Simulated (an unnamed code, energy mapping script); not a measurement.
## VCl2O monolayer: exchange couplings from total energies

Wanted: the magnetic order of VCl2O monolayer, its couplings and an estimate of its ordering temperature, by LDA+U (0.64 eV).

Calculated with the unnamed code; LDA with U = 0.64 eV on V d, ortho-atomic projectors; plane waves, U on orthogonalised atomic orbitals unless named otherwise, collinear spin, no spin–orbit coupling.

Report form: the programs' logs are mostly left out.

## 1. Starting point

The cell holds 4 atoms: 1 V, 2 Cl and 1 O. Its edges and angles: a = 3.642 Å, b = 3.518 Å, c = 18.329 Å, α = 90.0°, β = 90.0°, γ = 90.0°. It derives from VCl2O. one layer cut from the bulk crystal, unrelaxed, 15 A of vacuum. Vacuum lies along c.

The cell comes from a database of computed structures, and need not be the one that the compound takes in experiment.

The U corrects the self-interaction that lets semilocal functionals spread d and f electrons too far. Its value here is typed, not computed.

## 2. Probe run

One run in the crystal's own cell, under LDA with U = 2.56 eV on V d, ortho-atomic projectors, shows which elements keep a moment. Transition or f elements with 0.3 μB or more enter the spin model; moments induced on other atoms do not.

Contents of input.yaml:

```yaml
crystal:
  lattice:
    - [3.64216, 0.0, 0.0]
    - [0.0, 3.517888, 0.0]
    - [0.0, 0.0, 18.329395]
  atoms:
    - { symbol: V, position: [0.5, 0.0, 0.5], spin: 2.0 }
    - { symbol: Cl, position: [0.5, 0.5, 0.409179] }
    - { symbol: Cl, position: [0.5, 0.5, 0.590821] }
    - { symbol: O, position: [0.0, 0.0, 0.5] }
magnetization:
  spin_polarized: true
kpoints:
  mp_grid: { grid: [7, 7, 1] }
hamiltonian:
  xc: lda
  hubbard:
    sites: [{ species: V, l: d, u_eff: 2.56 }]
    projectors: ortho-atomic
scf:
  occupations: { method: fermi_dirac, width: 0.05 }
output:
  eigenvalues: true
```

The run is started by

```bash
$ dft run input.yaml --threads 4 --pin off --max-ram 8192MiB --backend cpu --events-out ev --progress --plain --runs-dir out
```

Run time: 6.1 s. Hardware: 4 threads of Arm Neoverse V2, shared host; peak memory 0.58 GiB.

Spin moment in the sphere by atom:

| atom | spin moment in the sphere (μB) |
| --- | --- |
| V1 | 0.850 |
| Cl2 | -0.031 |
| Cl3 | -0.031 |
| O4 | -0.123 |

The run ends ferromagnetic; V carries the moments.

## 3. Seed run in the crystal's own cell

A corrected shell can settle in several orbital fillings. One parallel run, with an occupation width a fifth wider than the orders use, therefore is to supply the occupation matrices. All orders start from them.

input.yaml, the sections that differ from step 2:

```yaml
kpoints:
  mp_grid: { grid: [8, 8, 1] }
hamiltonian:
  xc: lda
  hubbard:
    sites: [{ species: V, l: d, u_eff: 0.64 }]
    projectors: ortho-atomic
scf:
  occupations: { method: fermi_dirac, width: 0.06 }
# crystal, magnetization, output: as in step 2
```

Wall time 8.2 s (4 threads); peak memory 0.64 GiB.

Numbers from this step:

* final state: ferromagnetic
* electrons in the corrected shells: 3.407 e
* largest moment: 0.811 μB

## 4. Run 1 (parallel; cell A, 8 atoms)

The parallel order is the zero of energy for this cell and mesh.

Contents of input.yaml:

```yaml
crystal:
  lattice:
    - [3.64216, 3.517888, 0.0]
    - [0.0, 7.035776, 0.0]
    - [0.0, 0.0, 18.329395]
  atoms:
    - { symbol: V, position: [0.5, 0.75, 0.5], spin: 2.0 }
    - { symbol: V, position: [0.5, 0.25, 0.5], spin: 2.0 }
    - { symbol: Cl, position: [0.5, 0.0, 0.409179] }
    - { symbol: Cl, position: [0.5, 0.5, 0.409179] }
    - { symbol: Cl, position: [0.5, 0.0, 0.590821] }
    - { symbol: Cl, position: [0.5, 0.5, 0.590821] }
    - { symbol: O, position: [0.0, 0.0, 0.5] }
    - { symbol: O, position: [0.0, 0.5, 0.5] }
magnetization:
  spin_polarized: true
kpoints:
  mp_grid: { grid: [8, 8, 1] }
hamiltonian:
  xc: lda
  hubbard:
    sites:
      - { species: V, l: d, u_eff: 0.64 }
      - { site: 0, l: d, u_eff: 0.64, starting_ns: [{ spin: up, occupation_matrix: v1_major }, { spin: down, occupation_matrix: v1_minor }] }
      - { site: 1, l: d, u_eff: 0.64, starting_ns: [{ spin: up, occupation_matrix: v1_major }, { spin: down, occupation_matrix: v1_minor }] }
    projectors: ortho-atomic
    occupation_matrices:
      v1_major:
        matrix:
          - [0.795, 0.0, 0.0, 0.239, 0.0]
          - [0.0, 0.332, 0.0, 0.0, 0.0]
          - [0.0, 0.0, 0.328, 0.0, 0.0]
          - [0.239, 0.0, 0.0, 0.501, 0.0]
          - [0.0, 0.0, 0.0, 0.0, 0.328]
      v1_minor:
        matrix:
          - [0.135, 0.0, 0.0, -0.1, 0.0]
          - [0.0, 0.219, 0.0, 0.0, 0.0]
          - [0.0, 0.0, 0.278, 0.0, 0.0]
          - [-0.1, 0.0, 0.0, 0.266, 0.0]
          - [0.0, 0.0, 0.0, 0.0, 0.224]
scf:
  occupations: { method: fermi_dirac, width: 0.05 }
output:
  eigenvalues: true
  write_density: true
  write_potential: true
  elf: true
  volumetric_format: npy
```

Elapsed: 33 s, on 4 threads; peak memory 1.6 GiB.

Spin moment in the sphere by atom:

| atom | spin moment in the sphere (μB) |
| --- | --- |
| V1 | 0.809 |
| V2 | 0.809 |
| Cl3 | -0.018 |
| Cl4 | -0.018 |
| Cl5 | -0.018 |
| Cl6 | -0.018 |
| O7 | -0.103 |
| O8 | -0.103 |

The run ends ferromagnetic.

Spin density in the cb plane at fractional x = 0.500, with atoms of V and Cl within 0.2 Å of it.

Ten even steps from '0' (0.0 e/Å³) to '9' (1.2 e/Å³), each cell a mean:
```
00000000000000000000000000000000000000000000
00000000000000000000001000000000000000000000
00000000000000000000025000000000000000000000
00000000000000000000379510000000000000000000
00000000000000000000157210000000000000000000
00000000000000000000013000000000000000000000
00000000000000000000000000000000000000000000
00000000000000000000000000000000000000000000
00000000000000000000000000000000000000000000
00000000000000000000001000000000000000000000
00000000000000000000025000000000000000000000
00000000000000000000379510000000000000000000
00000000000000000000157210000000000000000000
00000000000000000000013000000000000000000000
00000000000000000000000000000000000000000000
00000000000000000000000000000000000000000000
```
Columns run along c (18.3 Å), rows up along b (7.0 Å). Atoms in or near the plane, at fractional coordinates: V at (0.50, 0.75), V at (0.50, 0.25), Cl at (0.41, 0.00), Cl at (0.41, 0.50), Cl at (0.59, 0.00), Cl at (0.59, 0.50).

ELF in the cb plane at fractional x = 0.500, with atoms of V and Cl within 0.2 Å of it. It is the smooth field of the valence electrons, not physical close to the nuclei.

Ten even steps from '0' (0.00) to '9' (0.88), each cell a mean:
```
00000000000002589869831697799731000000000000
00000000000001368999522379998520000000000000
00000000000000124664267325653100000000000000
00000000000000000111688731100000000000000000
00000000000000001232478622321000000000000000
00000000000000247887245258876310000000000000
00000000000001489999721499998620000000000000
00000000000002699748831696599741000000000000
00000000000002589869831697799731000000000000
00000000000001368999522379998520000000000000
00000000000000124664267325653100000000000000
00000000000000000111688731100000000000000000
00000000000000001232478622321000000000000000
00000000000000247887245258876310000000000000
00000000000001489999721499998620000000000000
00000000000002699748831696599741000000000000
```
Columns run along c (18.3 Å), rows up along b (7.0 Å). Atoms in or near the plane, at fractional coordinates: V at (0.50, 0.75), V at (0.50, 0.25), Cl at (0.41, 0.00), Cl at (0.41, 0.50), Cl at (0.59, 0.00), Cl at (0.59, 0.50).

## 5. Run 2 (compensated +−; cell A, 8 atoms)

This order reverses 2 of the 2 neighbours at 3.52 Å, 2 of the 2 neighbours at 3.64 Å and 0 of the 4 neighbours at 5.06 Å, counted for an average magnetic atom.

input.yaml: that of step 4 with these lines changed.

```diff
@@ -7,3 +7,3 @@
     - { symbol: V, position: [0.5, 0.75, 0.5], spin: 2.0 }
-    - { symbol: V, position: [0.5, 0.25, 0.5], spin: 2.0 }
+    - { symbol: V, position: [0.5, 0.25, 0.5], spin: -2.0 }
     - { symbol: Cl, position: [0.5, 0.0, 0.409179] }
@@ -24,3 +24,3 @@
       - { site: 0, l: d, u_eff: 0.64, starting_ns: [{ spin: up, occupation_matrix: v1_major }, { spin: down, occupation_matrix: v1_minor }] }
-      - { site: 1, l: d, u_eff: 0.64, starting_ns: [{ spin: up, occupation_matrix: v1_major }, { spin: down, occupation_matrix: v1_minor }] }
+      - { site: 1, l: d, u_eff: 0.64, starting_ns: [{ spin: up, occupation_matrix: v1_minor }, { spin: down, occupation_matrix: v1_major }] }
     projectors: ortho-atomic
```

It took 16 s on 4 threads; peak memory 1.6 GiB; 62 s of CPU time.

Spin moment in the sphere by atom:

| atom | spin moment in the sphere (μB) |
| --- | --- |
| V1 | 0.744 |
| V2 | -0.744 |
| Cl3 | 0.000 |
| Cl4 | 0.000 |
| Cl5 | 0.000 |
| Cl6 | 0.000 |
| O7 | 0.000 |
| O8 | 0.000 |

The run ends antiferromagnetic, 6.20 meV a magnetic atom below the parallel order of its cell (energies taken at zero occupation width, not the printed F).

Spin density in the cb plane at fractional x = 0.500, with atoms of V and Cl within 0.2 Å of it.

Ten even steps from '0' (-1.1 e/Å³) to '9' (1.1 e/Å³), each cell a mean:
```
54545554455555555544555544555555555545454544
54545445555555555544555544455555555545454554
55545554455555555555567555555555555545455444
55555555555555555555699855555555554444444444
55555555555555555555579655555555555444444444
54545455455555555545556554455555555545454455
54544455555555555544555544455555555455454545
55545544455555555544455544555555554545444544
45454445544444444455444455444444444454545455
45454554444444444455444455544444444454545445
44454445544444444444432444444444444454544555
44444444444444444444300144444444445555555555
44444444444444444444420344444444444555555555
45454544544444444454443445544444444454545544
45455544444444444455444455544444444544545454
44454455544444444455544455444444445454555455
```
Columns run along c (18.3 Å), rows up along b (7.0 Å). Atoms in or near the plane, at fractional coordinates: V at (0.50, 0.75), V at (0.50, 0.25), Cl at (0.41, 0.00), Cl at (0.41, 0.50), Cl at (0.59, 0.00), Cl at (0.59, 0.50).

ELF in the cb plane at fractional x = 0.500, with atoms of V and Cl within 0.2 Å of it. It is the smooth field of the valence electrons, not physical close to the nuclei.

Values, 9 rows by 16 columns, each cell a mean:
```
0.00 0.00 0.00 0.00 0.06 0.60 0.77 0.55 0.43 0.76 0.70 0.10 0.00 0.00 0.00 0.00
0.00 0.00 0.00 0.00 0.01 0.16 0.44 0.41 0.47 0.44 0.22 0.01 0.00 0.00 0.00 0.00
0.00 0.00 0.00 0.00 0.00 0.07 0.26 0.46 0.54 0.27 0.11 0.01 0.00 0.00 0.00 0.00
0.00 0.00 0.00 0.00 0.04 0.52 0.81 0.49 0.39 0.81 0.62 0.08 0.00 0.00 0.00 0.00
0.00 0.00 0.00 0.00 0.07 0.67 0.63 0.60 0.49 0.61 0.76 0.13 0.00 0.00 0.00 0.00
0.00 0.00 0.00 0.00 0.03 0.41 0.76 0.43 0.38 0.76 0.51 0.05 0.00 0.00 0.00 0.00
0.00 0.00 0.00 0.00 0.00 0.03 0.14 0.49 0.59 0.16 0.04 0.00 0.00 0.00 0.00 0.00
0.00 0.00 0.00 0.00 0.02 0.28 0.62 0.40 0.40 0.62 0.37 0.03 0.00 0.00 0.00 0.00
0.00 0.00 0.00 0.00 0.07 0.65 0.69 0.59 0.47 0.67 0.74 0.12 0.00 0.00 0.00 0.00
```
Columns run along c (18.3 Å), rows up along b (7.0 Å). Atoms in or near the plane, at fractional coordinates: V at (0.50, 0.75), V at (0.50, 0.25), Cl at (0.41, 0.00), Cl at (0.41, 0.50), Cl at (0.59, 0.00), Cl at (0.59, 0.50).

## 6. Run 3 (parallel; cell B, 8 atoms)

A new cell needs its own zero of energy.

This run holds the same structure in another cell (a 5.064 → 7.284 Å, b 7.036 → 3.518 Å, γ 46.0 → 90.0°).

Contents of input.yaml:

```yaml
crystal:
  lattice:
    - [7.28432, 0.0, 0.0]
    - [0.0, 3.517888, 0.0]
    - [0.0, 0.0, 18.329395]
  atoms:
    - { symbol: V, position: [0.25, 0.0, 0.5], spin: 2.0 }
    - { symbol: V, position: [0.75, 0.0, 0.5], spin: 2.0 }
    - { symbol: Cl, position: [0.25, 0.5, 0.409179] }
    - { symbol: Cl, position: [0.75, 0.5, 0.409179] }
    - { symbol: Cl, position: [0.25, 0.5, 0.590821] }
    - { symbol: Cl, position: [0.75, 0.5, 0.590821] }
    - { symbol: O, position: [0.0, 0.0, 0.5] }
    - { symbol: O, position: [0.5, 0.0, 0.5] }
magnetization:
  spin_polarized: true
kpoints:
  mp_grid: { grid: [4, 8, 1] }
hamiltonian:
  xc: lda
  hubbard:
    sites:
      - { species: V, l: d, u_eff: 0.64 }
      - { site: 0, l: d, u_eff: 0.64, starting_ns: [{ spin: up, occupation_matrix: v1_major }, { spin: down, occupation_matrix: v1_minor }] }
      - { site: 1, l: d, u_eff: 0.64, starting_ns: [{ spin: up, occupation_matrix: v1_major }, { spin: down, occupation_matrix: v1_minor }] }
    projectors: ortho-atomic
    occupation_matrices:
      v1_major:
        matrix:
          - [0.795, 0.0, 0.0, 0.239, 0.0]
          - [0.0, 0.332, 0.0, 0.0, 0.0]
          - [0.0, 0.0, 0.328, 0.0, 0.0]
          - [0.239, 0.0, 0.0, 0.501, 0.0]
          - [0.0, 0.0, 0.0, 0.0, 0.328]
      v1_minor:
        matrix:
          - [0.135, 0.0, 0.0, -0.1, 0.0]
          - [0.0, 0.219, 0.0, 0.0, 0.0]
          - [0.0, 0.0, 0.278, 0.0, 0.0]
          - [-0.1, 0.0, 0.0, 0.266, 0.0]
          - [0.0, 0.0, 0.0, 0.0, 0.224]
scf:
  occupations: { method: fermi_dirac, width: 0.05 }
output:
  eigenvalues: true
```

Wall time 17 s (4 threads); peak memory 1.1 GiB; 66 s of CPU time.

The run ends ferromagnetic. For each magnetic atom its energy differs from the parallel run of the first cell by -2.02 meV, an error that one common reference would have brought in.

## 7. Order 4: compensated +−, cell B of 8 atoms

This order reverses 0 of the 2 neighbours at 3.52 Å, 2 of the 2 neighbours at 3.64 Å and 4 of the 4 neighbours at 5.06 Å, counted for an average magnetic atom.

input.yaml: that of step 6 with these lines changed.

```diff
@@ -7,3 +7,3 @@
     - { symbol: V, position: [0.25, 0.0, 0.5], spin: 2.0 }
-    - { symbol: V, position: [0.75, 0.0, 0.5], spin: 2.0 }
+    - { symbol: V, position: [0.75, 0.0, 0.5], spin: -2.0 }
     - { symbol: Cl, position: [0.25, 0.5, 0.409179] }
@@ -24,3 +24,3 @@
       - { site: 0, l: d, u_eff: 0.64, starting_ns: [{ spin: up, occupation_matrix: v1_major }, { spin: down, occupation_matrix: v1_minor }] }
-      - { site: 1, l: d, u_eff: 0.64, starting_ns: [{ spin: up, occupation_matrix: v1_major }, { spin: down, occupation_matrix: v1_minor }] }
+      - { site: 1, l: d, u_eff: 0.64, starting_ns: [{ spin: up, occupation_matrix: v1_minor }, { spin: down, occupation_matrix: v1_major }] }
     projectors: ortho-atomic
```

Elapsed: 10 s, on 4 threads; peak memory 1.1 GiB.

The run ends antiferromagnetic, 9.99 meV a magnetic atom above the parallel order of its cell (energies taken at zero occupation width, not the printed F).

## 8. Run 5 (parallel; cell C, 8 atoms)

This run holds the same structure in another cell (a 7.284 → 3.642 Å, b 3.518 → 7.036 Å).

Contents of input.yaml:

```yaml
crystal:
  lattice:
    - [3.64216, 0.0, 0.0]
    - [0.0, 7.035776, 0.0]
    - [0.0, 0.0, 18.329395]
  atoms:
    - { symbol: V, position: [0.5, 0.0, 0.5], spin: 2.0 }
    - { symbol: V, position: [0.5, 0.5, 0.5], spin: 2.0 }
    - { symbol: Cl, position: [0.5, 0.25, 0.409179] }
    - { symbol: Cl, position: [0.5, 0.75, 0.409179] }
    - { symbol: Cl, position: [0.5, 0.25, 0.590821] }
    - { symbol: Cl, position: [0.5, 0.75, 0.590821] }
    - { symbol: O, position: [0.0, 0.0, 0.5] }
    - { symbol: O, position: [0.0, 0.5, 0.5] }
magnetization:
  spin_polarized: true
kpoints:
  mp_grid: { grid: [8, 4, 1] }
hamiltonian:
  xc: lda
  hubbard:
    sites:
      - { species: V, l: d, u_eff: 0.64 }
      - { site: 0, l: d, u_eff: 0.64, starting_ns: [{ spin: up, occupation_matrix: v1_major }, { spin: down, occupation_matrix: v1_minor }] }
      - { site: 1, l: d, u_eff: 0.64, starting_ns: [{ spin: up, occupation_matrix: v1_major }, { spin: down, occupation_matrix: v1_minor }] }
    projectors: ortho-atomic
    occupation_matrices:
      v1_major:
        matrix:
          - [0.795, 0.0, 0.0, 0.239, 0.0]
          - [0.0, 0.332, 0.0, 0.0, 0.0]
          - [0.0, 0.0, 0.328, 0.0, 0.0]
          - [0.239, 0.0, 0.0, 0.501, 0.0]
          - [0.0, 0.0, 0.0, 0.0, 0.328]
      v1_minor:
        matrix:
          - [0.135, 0.0, 0.0, -0.1, 0.0]
          - [0.0, 0.219, 0.0, 0.0, 0.0]
          - [0.0, 0.0, 0.278, 0.0, 0.0]
          - [-0.1, 0.0, 0.0, 0.266, 0.0]
          - [0.0, 0.0, 0.0, 0.0, 0.224]
scf:
  occupations: { method: fermi_dirac, width: 0.05 }
output:
  eigenvalues: true
```

Wall time 17 s (4 threads); peak memory 1.2 GiB; 68 s of CPU time.

The run ends ferromagnetic. For each magnetic atom its energy differs from the parallel run of the first cell by -2.02 meV, an error that one common reference would have brought in.

## 9. Order 6: compensated +−, cell C of 8 atoms

This order reverses 2 of the 2 neighbours at 3.52 Å, 0 of the 2 neighbours at 3.64 Å and 4 of the 4 neighbours at 5.06 Å, counted for an average magnetic atom.

input.yaml: that of step 8 with these lines changed.

```diff
@@ -7,3 +7,3 @@
     - { symbol: V, position: [0.5, 0.0, 0.5], spin: 2.0 }
-    - { symbol: V, position: [0.5, 0.5, 0.5], spin: 2.0 }
+    - { symbol: V, position: [0.5, 0.5, 0.5], spin: -2.0 }
     - { symbol: Cl, position: [0.5, 0.25, 0.409179] }
@@ -24,3 +24,3 @@
       - { site: 0, l: d, u_eff: 0.64, starting_ns: [{ spin: up, occupation_matrix: v1_major }, { spin: down, occupation_matrix: v1_minor }] }
-      - { site: 1, l: d, u_eff: 0.64, starting_ns: [{ spin: up, occupation_matrix: v1_major }, { spin: down, occupation_matrix: v1_minor }] }
+      - { site: 1, l: d, u_eff: 0.64, starting_ns: [{ spin: up, occupation_matrix: v1_minor }, { spin: down, occupation_matrix: v1_major }] }
     projectors: ortho-atomic
```

Run time: 10 s. Hardware: 4 threads; peak memory 1.1 GiB.

The run ends antiferromagnetic, 4.83 meV a magnetic atom below the parallel order of its cell (energies taken at zero occupation width, not the printed F).

(Part 1 of 2 ends here.)

[Logs and program files are shortened in this print: banners, set-up blocks, solver, clock and traceback lines can be left out without a mark of their own.]

[Logs are printed without paths, hosts, clocks, repeated set-up lines and the standing remarks that a program may print on its own settings, such as how far it seeks lower states.]

[Hosts, paths, dates, database ids (printed as entryN), source tags and the programs' standing remarks are cut or masked in the printed files.]

[Where a cell is said to come from a database of computed structures, the database is the Materials Project.]
